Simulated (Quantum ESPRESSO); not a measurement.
# Thickness dependence of 2H-WSSe, part 5 of 8

Wanted: polarisability and band edges of 2H-WSSe, layer by layer.

Quantum ESPRESSO 7.5; plane-wave DFT, PBE, GBRV ultrasoft pseudopotentials.

So far. Step 7 (Electrostatic potential, 1 layer): The slope in the vacuum is 0.100 eV/Å for an applied 0.10 V/Å, as it should be. Step 8 (Bands along a path, 1 layer: no field): Along this path the valence top lies at K and the conduction bottom between K and Γ.

### 10. Ground state, 1 layer: spin-orbit coupling

Spin-orbit coupling needs fully relativistic files and spinor wave functions.

Level of this step: plane-wave DFT, PBE, PseudoDojo fully relativistic norm-conserving pseudopotentials (Quantum ESPRESSO 7.5).

The input, n1.soc.in:

```
&control
  prefix = 'n1.soc'
  outdir = './out'
  pseudo_dir = './pseudo'
  calculation = 'scf'
  tprnfor = .true.
/
&system
  ibrav = 0
  nat = 3
  ntyp = 3
  ecutwfc = 78
  ecutrho = 312
  occupations = 'smearing'
  smearing = 'fd'
  degauss = 0.004
  noncolin = .true.
  lspinorb = .true.
  nbnd = 44
/
&electrons
  conv_thr = 1e-07
  mixing_beta = 0.4
  electron_maxstep = 120
  mixing_mode = 'local-TF'
/
ATOMIC_SPECIES
  Se  78.9710  Se.dojo-fr-pbe-0.4-standard.upf
  W   183.8400  W.dojo-fr-pbe-0.4-standard.upf
  S   32.0600  S.dojo-fr-pbe-0.4-standard.upf
CELL_PARAMETERS angstrom
  3.22149388500000 0.00000000000000 0.00000000000000
  -1.61074694300000 2.78989554300000 0.00000000000000
  0.00000000000000 0.00000000000000 20.60481280800000
ATOMIC_POSITIONS crystal
  Se  0.333333333300 0.666666666700 0.421149790100
  W   0.000000000000 0.000000000000 0.504593355600
  S   0.333333333300 0.666666666700 0.579513564500
K_POINTS automatic
  12 12 1 0 0 0
```

On the command line:

```
OMP_NUM_THREADS=1 mpirun -n 4 pw.x -nk 4 -in n1.soc.in > n1.soc.out
```

Log:

```text
[banner, memory and clock lines left out]
Program PWSCF v.7.5 starts
[citation notice left out]

[...]
Message from routine setup:
[...]
bravais-lattice index     =            0
     lattice parameter (alat)  =       6.0877  a.u.
     unit-cell volume          =    1249.7137 (a.u.)^3
     number of atoms/cell      =            3
     number of atomic types    =            3
     number of electrons       =        36.00
     number of Kohn-Sham states=           44
     kinetic-energy cutoff     =      78.0000  Ry
     charge density cutoff     =     312.0000  Ry
     scf convergence threshold =      1.0E-07
     mixing beta               =       0.4000
     number of iterations used =            8  local-TF  mixing
     Exchange-correlation= PBE
                           (   1   4   3   4   0   0   0)
     Non magnetic calculation with spin-orbit

[...]
PseudoPot. # 1 for Se read from file:
     ./pseudo/Se.dojo-fr-pbe-0.4-standard.upf
     Pseudo is Norm-conserving + core correction, Zval = 16.0
     Generated using ONCVPSP code by D. R. Hamann
     Using radial grid of 1214 points, 10 beta functions with:
                l(1) =   0
                l(2) =   0
                l(3) =   1
                l(4) =   1
                l(5) =   1
                l(6) =   1
                l(7) =   2
                l(8) =   2
                l(9) =   2
               l(10) =   2

     PseudoPot. # 2 for W  read from file:
     ./pseudo/W.dojo-fr-pbe-0.4-standard.upf
     Pseudo is Norm-conserving + core correction, Zval = 14.0
     Generated using ONCVPSP code by D. R. Hamann
     Using radial grid of 1396 points, 14 beta functions with:
                l(1) =   0
                l(2) =   0
                l(3) =   1
                l(4) =   1
                l(5) =   1
                l(6) =   1
                l(7) =   2
                l(8) =   2
                l(9) =   2
               l(10) =   2
               l(11) =   3
               l(12) =   3
               l(13) =   3
               l(14) =   3

     PseudoPot. # 3 for S  read from file:
     ./pseudo/S.dojo-fr-pbe-0.4-standard.upf
     Pseudo is Norm-conserving + core correction, Zval =  6.0
     Generated using ONCVPSP code by D. R. Hamann
     Using radial grid of 1146 points, 10 beta functions with:
                l(1) =   0
                l(2) =   0
                l(3) =   1
                l(4) =   1
                l(5) =   1
                l(6) =   1
                l(7) =   2
                l(8) =   2
                l(9) =   2
               l(10) =   2

     atomic species   valence    mass     pseudopotential
     Se               16.00    78.97100     Se( 1.00)
     W                14.00   183.84000     W ( 1.00)
     S                 6.00    32.06000     S ( 1.00)

      6 Sym. Ops. (no inversion) found

[...]
number of k points=    19  Fermi-Dirac smearing, width (Ry)=  0.0040
[...]
Dense  grid:   116271 G-vectors     FFT dimensions: (  36,  36, 225)

     Initial potential from superposition of free atoms

     starting charge      35.9994, renormalised to      36.0000

     negative rho (up, down):  3.305E-05 0.000E+00
     Starting wfcs are   46 randomized atomic wfcs

     per-process dynamical memory:   262.6 Mb

     Self-consistent Calculation

     iteration #  1     ecut=    78.00 Ry     beta= 0.40
     Davidson diagonalization with overlap
     ethr =  1.00E-02,  avg # of iterations =  3.0

     Threshold (ethr) on eigenvalues was too large:
     Diagonalizing with lowered threshold

     Davidson diagonalization with overlap
     ethr =  1.97E-04,  avg # of iterations =  4.0

     total energy              =    -416.65957253 Ry
     estimated scf accuracy    <       0.10175494 Ry

     iteration #  2     ecut=    78.00 Ry     beta= 0.40
[...]
total energy              =    -416.64189862 Ry
     estimated scf accuracy    <       0.05999516 Ry

     iteration #  3     ecut=    78.00 Ry     beta= 0.40
[...]
total energy              =    -416.64670440 Ry
     estimated scf accuracy    <       0.01099588 Ry

     iteration #  4     ecut=    78.00 Ry     beta= 0.40
[...]
total energy              =    -416.64697255 Ry
     estimated scf accuracy    <       0.00303519 Ry

     iteration #  5     ecut=    78.00 Ry     beta= 0.40
[...]
total energy              =    -416.64683737 Ry
     estimated scf accuracy    <       0.00121937 Ry

     iteration #  6     ecut=    78.00 Ry     beta= 0.40
[...]
total energy              =    -416.64679472 Ry
     estimated scf accuracy    <       0.00088978 Ry

[...]
iteration # 12     ecut=    78.00 Ry     beta= 0.40
[...]
negative rho (up, down):  1.674E-04 0.000E+00

[...]
total energy              =    -416.64689787 Ry
     estimated scf accuracy    <       0.00000152 Ry

     iteration # 13     ecut=    78.00 Ry     beta= 0.40
[...]
negative rho (up, down):  9.194E-05 0.000E+00

[...]
total energy              =    -416.64689762 Ry
     estimated scf accuracy    <       0.00000054 Ry

     iteration # 14     ecut=    78.00 Ry     beta= 0.40
[...]
negative rho (up, down):  7.059E-05 0.000E+00

[...]
total energy              =    -416.64689777 Ry
     estimated scf accuracy    <       0.00000012 Ry

     iteration # 15     ecut=    78.00 Ry     beta= 0.40
[...]
End of self-consistent calculation

          k = 0.0000 0.0000 0.0000 ( 14659 PWs)   bands (ev):

   -73.7816 -73.7816 -48.1066 -48.1066 -48.0714 -48.0714 -47.2209 -47.2209
   -47.1901 -47.1901 -47.1748 -47.1748 -45.1658 -45.1658 -35.4483 -35.4483
   -35.2994 -35.2994 -14.8407 -14.8407 -13.3409 -13.3409  -6.2864  -6.2864
    -2.7746  -2.7746  -2.5687  -2.5687  -2.3111  -2.3111  -1.3398  -1.3398
    -1.0797  -1.0797  -0.1100  -0.1100   2.8853   2.8853   2.9718   2.9718
     3.1958   3.1958   3.3671   3.3671

          k = 0.0000 0.0962 0.0000 ( 14601 PWs)   bands (ev):

   -73.7806 -73.7806 -48.1064 -48.1064 -48.0713 -48.0713 -47.2209 -47.2205
   -47.1902 -47.1902 -47.1749 -47.1744 -45.1698 -45.1688 -35.4507 -35.4502
   -35.3152 -35.3152 -14.7358 -14.7240 -13.3027 -13.2781  -6.1562  -6.1433
    -3.0317  -3.0260  -2.6231  -2.5479  -2.5305  -2.3268  -1.5211  -1.3888
    -1.1849  -1.1417  -0.1767  -0.1322   2.6852   2.7155   2.8661   2.8781
     3.0114   3.0659   3.3032   3.3426

[...]
the Fermi energy is     0.9201 ev

!    total energy              =    -416.64689745 Ry
     estimated scf accuracy    <       0.00000004 Ry
     smearing contrib. (-TS)   =      -0.00000001 Ry
     internal energy E=F+TS    =    -416.64689744 Ry

     The total energy is F=E-TS. E is the sum of the following terms:
     one-electron contribution =   -2164.54811053 Ry
     hartree contribution      =    1078.82314790 Ry
     xc contribution           =     -88.07139236 Ry
     ewald contribution        =     757.14945755 Ry

     convergence has been achieved in  15 iterations

     Forces acting on atoms (cartesian axes, Ry/au):

     atom    1 type  1   force =     0.00000000   -0.00000000   -0.00551135
     atom    2 type  2   force =     0.00000000    0.00000000    0.00156902
     atom    3 type  3   force =     0.00000000   -0.00000000    0.00394233

     Total force =     0.006955     Total SCF correction =     0.000916
     SCF correction compared to forces is large: reduce conv_thr to get better values

[...]
```

Elapsed: 2.7 min, on 4 MPI ranks of Arm Neoverse V2, shared host; peak memory 1.7 GiB.

This step gave:

| Item | Value |
| --- | --- |
| free energy | -5668.7698 eV |
| Fermi energy | 0.9201 eV |
| valence top, on the run's zero | 0.2276 eV |
| conduction bottom, on the run's zero | 1.688 eV |
| gap by band count | 1.460 eV |

### 11. Potential by pp.x, 1 layer

The input, n1.soc.pot.in:

```
&inputpp
  prefix = 'n1.soc'
  outdir = './out'
  filplot = 'n1.soc.pot.dat'
  plot_num = 11
/
```

On the command line:

```
OMP_NUM_THREADS=1 mpirun -n 4 pp.x -in n1.soc.pot.in > n1.soc.pot.out
```

Log:

```text
[banner, memory and clock lines left out]
Program POST-PROC v.7.5 starts
[citation notice left out]

[...]
./out/n1.soc.save/

[...]
Calling punch_plot, plot_num =  11
     Writing data to file  n1.soc.pot.dat
     Message from routine chdens:
     namelist plot not found or invalid, exiting
```

Wall time 0.85 s (4 MPI ranks); peak memory 0.1 GiB.

Numbers from this step:

- potential in the middle of the vacuum, over the valence top: 5.167 eV

Electrostatic potential energy of an electron; zero at the highest filled level of the SCF mesh. Potential energy, planar mean against z:

z (Å), potential energy, planar mean (eV) and a bar from the least value:
```
        0        5.2 ##############################
        1        5.1 ##############################
        2        5.1 ##############################
        3        5.0 ##############################
        4        5.0 #############################
        5        4.9 #############################
        6        4.9 #############################
        7        4.5 #############################
        8       -2.5 #####################
        9      -11.2 ##########
       10      -19.8 
       11      -10.7 ###########
       12      -13.1 ########
       13        3.7 ############################
       14        5.4 ##############################
       15        5.4 ##############################
       16        5.4 ##############################
       17        5.3 ##############################
       18        5.3 ##############################
       19        5.2 ##############################
       20        5.2 ##############################
```

### 12. Bands along a path, 1 layer: spin-orbit coupling

The input, n1.soc.bands.in:

```
&control
  prefix = 'n1.soc.bands'
  outdir = './out'
  pseudo_dir = './pseudo'
  calculation = 'bands'
/
&system
  ibrav = 0
  nat = 3
  ntyp = 3
  ecutwfc = 78
  ecutrho = 312
  occupations = 'smearing'
  smearing = 'fd'
  degauss = 0.004
  noncolin = .true.
  lspinorb = .true.
  nbnd = 44
/
&electrons
  conv_thr = 1e-07
  mixing_beta = 0.4
  electron_maxstep = 120
  mixing_mode = 'local-TF'
/
ATOMIC_SPECIES
  Se  78.9710  Se.dojo-fr-pbe-0.4-standard.upf
  W   183.8400  W.dojo-fr-pbe-0.4-standard.upf
  S   32.0600  S.dojo-fr-pbe-0.4-standard.upf
CELL_PARAMETERS angstrom
  3.22149388500000 0.00000000000000 0.00000000000000
  -1.61074694300000 2.78989554300000 0.00000000000000
  0.00000000000000 0.00000000000000 20.60481280800000
ATOMIC_POSITIONS crystal
  Se  0.333333333300 0.666666666700 0.421149790100
  W   0.000000000000 0.000000000000 0.504593355600
  S   0.333333333300 0.666666666700 0.579513564500
K_POINTS crystal_b
4
  0.0000000000 0.0000000000 0.0000000000 12
  0.5000000000 0.0000000000 0.0000000000 12
  0.3333333333 0.3333333333 0.0000000000 12
  0.0000000000 0.0000000000 0.0000000000 1
```

On the command line:

```
cp -r out/n1.soc.save out/n1.soc.bands.save
cp out/n1.soc.xml out/n1.soc.bands.xml
OMP_NUM_THREADS=1 mpirun -n 4 pw.x -nk 4 -in n1.soc.bands.in > n1.soc.bands.out
```

Log:

```text
[banner, memory and clock lines left out]
Program PWSCF v.7.5 starts
[citation notice left out]

[...]
Message from routine setup:
[...]
bravais-lattice index     =            0
     lattice parameter (alat)  =       6.0877  a.u.
     unit-cell volume          =    1249.7137 (a.u.)^3
     number of atoms/cell      =            3
     number of atomic types    =            3
     number of electrons       =        36.00
     number of Kohn-Sham states=           44
     kinetic-energy cutoff     =      78.0000  Ry
     charge density cutoff     =     312.0000  Ry
     Exchange-correlation= PBE
                           (   1   4   3   4   0   0   0)
     Non magnetic calculation with spin-orbit

[...]
PseudoPot. # 1 for Se read from file:
     ./pseudo/Se.dojo-fr-pbe-0.4-standard.upf
     Pseudo is Norm-conserving + core correction, Zval = 16.0
     Generated using ONCVPSP code by D. R. Hamann
     Using radial grid of 1214 points, 10 beta functions with:
                l(1) =   0
                l(2) =   0
                l(3) =   1
                l(4) =   1
                l(5) =   1
                l(6) =   1
                l(7) =   2
                l(8) =   2
                l(9) =   2
               l(10) =   2

     PseudoPot. # 2 for W  read from file:
     ./pseudo/W.dojo-fr-pbe-0.4-standard.upf
     Pseudo is Norm-conserving + core correction, Zval = 14.0
     Generated using ONCVPSP code by D. R. Hamann
     Using radial grid of 1396 points, 14 beta functions with:
                l(1) =   0
                l(2) =   0
                l(3) =   1
                l(4) =   1
                l(5) =   1
                l(6) =   1
                l(7) =   2
                l(8) =   2
                l(9) =   2
               l(10) =   2
               l(11) =   3
               l(12) =   3
               l(13) =   3
               l(14) =   3

     PseudoPot. # 3 for S  read from file:
     ./pseudo/S.dojo-fr-pbe-0.4-standard.upf
     Pseudo is Norm-conserving + core correction, Zval =  6.0
     Generated using ONCVPSP code by D. R. Hamann
     Using radial grid of 1146 points, 10 beta functions with:
                l(1) =   0
                l(2) =   0
                l(3) =   1
                l(4) =   1
                l(5) =   1
                l(6) =   1
                l(7) =   2
                l(8) =   2
                l(9) =   2
               l(10) =   2

     atomic species   valence    mass     pseudopotential
     Se               16.00    78.97100     Se( 1.00)
     W                14.00   183.84000     W ( 1.00)
     S                 6.00    32.06000     S ( 1.00)

      6 Sym. Ops. (no inversion) found

[...]
number of k points=    37  Fermi-Dirac smearing, width (Ry)=  0.0040
[...]
Dense  grid:   116271 G-vectors     FFT dimensions: (  36,  36, 225)

     The potential is recalculated from file :
     ./out/n1.soc.bands.save/charge-density

     Starting wfcs are   46 randomized atomic wfcs

     Band Structure Calculation
     Davidson diagonalization with overlap

     ethr =  2.78E-10,  avg # of iterations = 38.5

     End of band structure calculation

          k = 0.0000 0.0000 0.0000 ( 14659 PWs)   bands (ev):

   -73.7805 -73.7805 -48.1071 -48.1071 -48.0719 -48.0719 -47.2214 -47.2214
   -47.1906 -47.1906 -47.1753 -47.1753 -45.1647 -45.1647 -35.4473 -35.4473
   -35.2983 -35.2983 -14.8400 -14.8400 -13.3407 -13.3407  -6.2857  -6.2857
    -2.7738  -2.7738  -2.5681  -2.5681  -2.3105  -2.3105  -1.3390  -1.3390
    -1.0789  -1.0789  -0.1095  -0.1095   2.8859   2.8859   2.9722   2.9722
     3.1965   3.1965   3.3680   3.3680

          k = 0.0417 0.0241 0.0000 ( 14619 PWs)   bands (ev):

   -73.7803 -73.7803 -48.1070 -48.1070 -48.0719 -48.0719 -47.2215 -47.2213
   -47.1906 -47.1906 -47.1754 -47.1751 -45.1659 -45.1654 -35.4479 -35.4477
   -35.3024 -35.3024 -14.8150 -14.8091 -13.3342 -13.3217  -6.2544  -6.2477
    -2.8254  -2.8220  -2.6227  -2.5640  -2.4063  -2.2613  -1.4214  -1.3137
    -1.1071  -1.0997  -0.1327  -0.1049   2.8374   2.8889   2.9404   2.9797
     3.1172   3.1286   3.3158   3.3302

[...]
```

Wall time 2.9 min (4 MPI ranks); peak memory 0.96 GiB; 11 min of CPU time.

Numbers from this step:

```
valence top, on the run's zero       : 0.2286 eV
conduction bottom, on the run's zero : 1.689 eV
```

Band numbers count within the set of bands kept for display. Electronic bands along the path, in eV, zero at the highest filled level of the SCF mesh; v1 is the highest filled band, c1 the lowest empty one:

```tsv
point	v4	v3	v2	v1	c1	c2	c3	c4
Γ	-1.31	-1.31	-0.34	-0.34	2.66	2.66	2.74	2.74
halfway	-1.75	-1.68	-1.05	-1.03	1.71	1.88	2.31	2.34
M	-1.31	-1.31	-1.02	-1.02	2.41	2.41	2.86	2.86
halfway	-2.41	-2.40	-0.76	-0.41	2.09	2.27	2.85	3.24
K	-2.64	-2.57	-0.43	0.00	1.55	1.58	2.83	2.85
halfway	-1.74	-1.58	-1.04	-0.81	1.46	1.65	2.34	2.48
Γ	-1.31	-1.31	-0.34	-0.34	2.66	2.66	2.74	2.74
```

Along this path the valence top lies at K and the conduction bottom between K and Γ.

[end of part 5 of 8]

[Logs are printed without paths, hosts, clocks, repeated set-up lines and the standing remarks that a program may print on its own settings, such as how far it seeks lower states.]

[Hosts, paths, dates, database ids (printed as entryN), source tags and the programs' standing remarks are cut or masked in the printed files.]

[Maps of the electrostatic potential energy from the unnamed code leave out the sawtooth potential of an applied field or a dipole correction, so their vacuum need not be flat; planar profiles and work functions include it.]
